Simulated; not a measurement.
# Be3ZnN2O (built on the sites of a database entry of Ba3ZnN2O): phonons up a ladder of methods, part 3 of 3

Aim: how much do the phonons of Be3ZnN2O (built on the sites of a database entry of Ba3ZnN2O) hang on the functional and the potentials, and what does each cost?

DFT PBEsol, scalar-relativistic, plane waves, PAW (the session's first sound run).

So far, highest optical mode at the zone centre (no LO-TO term) (cm⁻¹): step 5 (phonons at this level, cutoff 420 eV, task phonons by linear response, PBEsol, PAW) 821; step 7 (phonons at this level, cutoff 420 eV, task phonons by linear response (run 2), LDA, PAW) 843; step 9 (phonons at this level, cutoff 420 eV, task phonons by linear response (run 3), PBE, PAW) 815; step 11 (phonons at this level, cutoff 500 eV, task phonons by finite displacements, r2SCAN+rVV10, PAW) 870.

The structure was built from a prototype and need not be the compound's stable phase.

## 12. Relaxation at the next level, cutoff 1197.3 eV, level PBEsol, PseudoDojo NC

Norm-conserving potentials of the PseudoDojo family are used (some regenerated from its inputs), which need a higher cutoff. With all else kept, this tests the treatment of the core. The cell is relaxed at this level first, starting from the base cell; the level goes from PBEsol, PAW to PBEsol, PseudoDojo NC, with a cutoff of 1197 eV.

This step: DFT PBEsol, scalar-relativistic, plane waves, PseudoDojo norm-conserving pseudopotentials.

input.yaml reads:

```yaml
crystal:
  lattice:
    - [2.6558438945, 0.0, 0.0]
    - [0.0, 2.6558438945, 0.0]
    - [0.0, 0.0, 7.5127804458]
  atoms:
    - { symbol: Be, position: [0.0, 0.0, 0.2777832936] }
    - { symbol: Be, position: [0.0, 0.0, 0.7222167064] }
    - { symbol: Be, position: [0.5, 0.5, 0.5] }
    - { symbol: Zn, position: [0.5, 0.5, 0.0] }
    - { symbol: "N", position: [0.5, 0.5, 0.7540531529] }
    - { symbol: "N", position: [0.5, 0.5, 0.2459468471] }
    - { symbol: O, position: [0.0, 0.0, 0.5] }
kpoints:
  mp_grid: { grid: [16, 16, 6] }
hamiltonian:
  xc: pbesol
  pseudopotentials: { kind: nc, accuracy: standard }
scf:
  occupations: { method: methfessel_paxton, width: 0.2 }
output:
  forces: true
  stress: true
  eigenvalues: true
relax:
  adjacent_minimum: "off"
  f_tol: 0.001
  max_steps: 60
  cell: { stress_tol: 0.01 }
```

Launch:

```sh
$ dft run input.yaml --threads 8 --pin off --max-ram 14336MiB --backend cpu --events-out ev --progress --plain --runs-dir out
```

Numbers of over 12 decimals in the logs are rounded to 6 here.

Output:

```text
[...]
Crystal: 7 atoms, lattice volume = 52.991 Å³
Basis set: ecut = 1197.300995 eV, 5043 PW (Γ), exchange–correlation on 60×60×180 points (8 copies of the dense FFT grid, shifted against one another)
Bands: 31, of which v1, the nominal top of the filled ones, is band 24 counted from 1 (23 counted from 0)
Symmetry: 16 space group operations
[...]
k-points: 180 of 1536
[...]
cell:  # Å, volume = 52.9835 Å³
    - [2.656075, 0, 0.0]
    - [0, 2.656075, 0.0]
    - [0.0, 0.0, 7.510351]
  atoms:
    - { symbol: Be, position: [0, 0, 0.277937] }
    - { symbol: Be, position: [0, 0, 0.722063] }
    - { symbol: Be, position: [0.5, 0.5, 0.5] }
    - { symbol: Zn, position: [0.5, 0.5, 0] }
    - { symbol: N, position: [0.5, 0.5, 0.753963] }
    - { symbol: N, position: [0.5, 0.5, 0.246037] }
    - { symbol: O, position: [0, 0, 0.5] }
[key lines of the parts left out:]
SCF converged after 8 iterations
Free energy (F): -7832.915080 eV
Fermi energy:    12.038498 eV
P = ⅓ Tr σ = -0.0018 GPa (-0.018 kbar)
```

Wall time 88 s (8 threads of Arm Neoverse N1, shared host); peak memory 1.3 GiB; 11 min of CPU time.

Little changed from the start: no atom moved by 0.005 Å and no cell edge by 0.1 %.

The volume is 7.57 Å³/atom, -0.0 % against the base level.

## 13. Phonons at this level, cutoff 1197.3 eV, task phonons by linear response

Phonons at this level's own cell.

input.yaml, the sections that differ from step 12:

```yaml
crystal:
  lattice:
    - [2.6560754025, 0.0, 0.0]
    - [0.0, 2.6560754025, 0.0]
    - [0.0, 0.0, 7.5103505915]
  atoms:
    - { symbol: Be, position: [0.0, 0.0, 0.2779365446] }
    - { symbol: Be, position: [0.0, 0.0, 0.7220634554] }
    - { symbol: Be, position: [0.5, 0.5, 0.5] }
    - { symbol: Zn, position: [0.5, 0.5, 0.0] }
    - { symbol: "N", position: [0.5, 0.5, 0.7539625016] }
    - { symbol: "N", position: [0.5, 0.5, 0.2460374984] }
    - { symbol: O, position: [0.0, 0.0, 0.5] }
output:
  eigenvalues: true
phonons:
  method: dfpt
# kpoints, hamiltonian, scf: as in step 12
# relax: removed
```

Output:

```text
[...]
Crystal: 7 atoms, lattice volume = 52.984 Å³
Basis set: ecut = 1197.300995 eV, 5035 PW (Γ), exchange–correlation on 60×60×180 points (8 copies of the dense FFT grid, shifted against one another)
Bands: 31, of which v1, the nominal top of the filled ones, is band 24 counted from 1 (23 counted from 0)
Symmetry: 16 space group operations
k-points: 324 of 1536 (irreducible under 4 space group operations, time reversal used)
[...]
k-point 2: bands = [... 20 lower, 10.6990, 10.6990, 11.3355, 11.3355, 13.4167, 17.4734, 19.0633, 19.9237, ... 3 higher]
  k-point 323: bands = [... 20 lower, 7.7908, 7.7908, 8.8781, 9.4284, 14.7376, 14.7376, 14.9995, 16.5078, ... 3 higher]
[...]
ASR residual: 2.764e-4 → 0.000e0 eV/Å²; symmetrization residual: 4.973e-6 eV/Å²
  ASR residual per site (eV/Å²): 2.76e-4 2.76e-4 6.27e-5 1.99e-4 4.84e-5 4.84e-5 5.38e-5
[...]
[key lines of the parts left out:]
SCF converged after 13 iterations
Free energy (F): -7832.915080 eV
Fermi energy:    12.038497 eV
```

Wall time 7.1 min (8 threads); peak memory 5.5 GiB; 55 min of CPU time.

Patterns of degenerate modes are one choice out of their space. The modes at Γ (shares of kinetic energy by element, %) (negative means imaginary):

| mode | frequency (cm⁻¹) | symmetry | Be % | Zn % | N % | O % |
| --- | --- | --- | --- | --- | --- | --- |
| 1 | -227.5 | Eu | 65 | 0 | 3 | 31 |
| 2 | -227.5 | Eu | 65 | 0 | 3 | 31 |
| 3 | 0.0 | acoustic | 20 | 48 | 21 | 12 |
| 4 | 0.0 | acoustic | 20 | 48 | 21 | 12 |
| 5 | 0.0 | acoustic | 20 | 48 | 21 | 12 |
| 6 | 137.4 | Eu | 17 | 52 | 22 | 9 |
| 7 | 137.4 | Eu | 17 | 52 | 22 | 9 |
| 8 | 179.6 | A2u | 83 | 11 | 4 | 1 |
| 9 | 193.7 | Eg | 9 | 0 | 91 | 0 |
| 10 | 193.7 | Eg | 9 | 0 | 91 | 0 |
| 11 | 241.9 | Eu | 56 | 0 | 39 | 5 |
| 12 | 241.9 | Eu | 56 | 0 | 39 | 5 |
| 13 | 266.6 | Eg | 91 | 0 | 9 | 0 |
| 14 | 266.6 | Eg | 91 | 0 | 9 | 0 |
| 15 | 375.3 | Eu | 42 | 0 | 15 | 43 |
| 16 | 375.3 | Eu | 42 | 0 | 15 | 43 |
| 17 | 474.9 | A2u | 33 | 31 | 5 | 31 |
| 18 | 562.7 | A1g | 55 | 0 | 45 | 0 |
| 19 | 707.6 | A2u | 62 | 1 | 12 | 24 |
| 20 | 801.1 | A2u | 2 | 8 | 58 | 31 |
| 21 | 824.2 | A1g | 45 | 0 | 55 | 0 |

The highest optical mode at the zone centre (no LO-TO term) is 824.2 cm⁻¹, +3.4 cm⁻¹ against the base run, at a volume -0.0 % from the base. Acoustic zeros apart, the lowest mode solved is imaginary, 227.5i cm⁻¹, so the energy falls along it.

## 14. Side by side

Times are for 8 threads of Arm Neoverse N1, shared host. The runs compared:

| no. | level | highest optical mode at the zone centre (no LO-TO term) (cm⁻¹) | volume per atom (Å³) | lowest optical zone-centre mode (cm⁻¹) | time | memory (GiB) |
| --- | --- | --- | --- | --- | --- | --- |
| 1 | PBEsol, PAW | 820.9 | 7.570 | -225.3 | 1.7 min | 1.7 |
| 2 | LDA, PAW | 842.5 | 7.344 | -222.5 | 96 s | 1.6 |
| 3 | PBE, PAW | 814.6 | 7.791 | -286.5 | 1.7 min | 1.7 |
| 4 | r2SCAN+rVV10, PAW | 870.2 | 7.628 | -302.6 | 3.4 min | 1.4 |
| 5 | PBEsol, PseudoDojo NC | 824.2 | 7.569 | -227.5 | 7.1 min | 5.5 |

## 15. Results

```json
{
 "highest optical mode at the zone centre (no LO-TO term), PBEsol, PAW": "821 cm⁻¹",
 "highest optical mode at the zone centre (no LO-TO term), LDA, PAW": "843 cm⁻¹",
 "highest optical mode at the zone centre (no LO-TO term), PBE, PAW": "815 cm⁻¹",
 "highest optical mode at the zone centre (no LO-TO term), r2SCAN+rVV10, PAW": "870 cm⁻¹",
 "highest optical mode at the zone centre (no LO-TO term), PBEsol, PseudoDojo NC": "824 cm⁻¹"
}
```

In words: Across the rungs the highest optical mode at the zone centre (no LO-TO term) spans 815 cm⁻¹ (PBE, PAW) to 870 cm⁻¹ (r2SCAN+rVV10, PAW), a spread of 6.8 % of the base value, while the cell spans 7.34 (LDA, PAW) to 7.79 Å³/atom (PBE, PAW). The structure has imaginary modes at every level. The phonon runs cost from 11 min (LDA, PAW) to 55 min (PBEsol, PseudoDojo NC) of CPU time. The rungs differ in method, mesh or in what they compute (field response, Raman tensors), so these times are not like for like. The lowest optical mode at Γ spans -303 cm⁻¹ (r2SCAN+rVV10, PAW) to -222 cm⁻¹ (LDA, PAW) (negative means imaginary). With no gap, or one that is small against the smearing, the frequencies hang on the k mesh and the smearing, most of all near Kohn anomalies. The starting cell was built on a prototype and not taken from a measurement, so the phase need not exist. These are harmonic frequencies at zero temperature: anharmonic shifts, linewidths and thermal expansion are left out.

[Logs are printed without paths, hosts, clocks, repeated set-up lines and the standing remarks that a program may print on its own settings, such as how far it seeks lower states.]

[Hosts, paths, dates, database ids (printed as entryN), source tags and the programs' standing remarks are cut or masked in the printed files.]
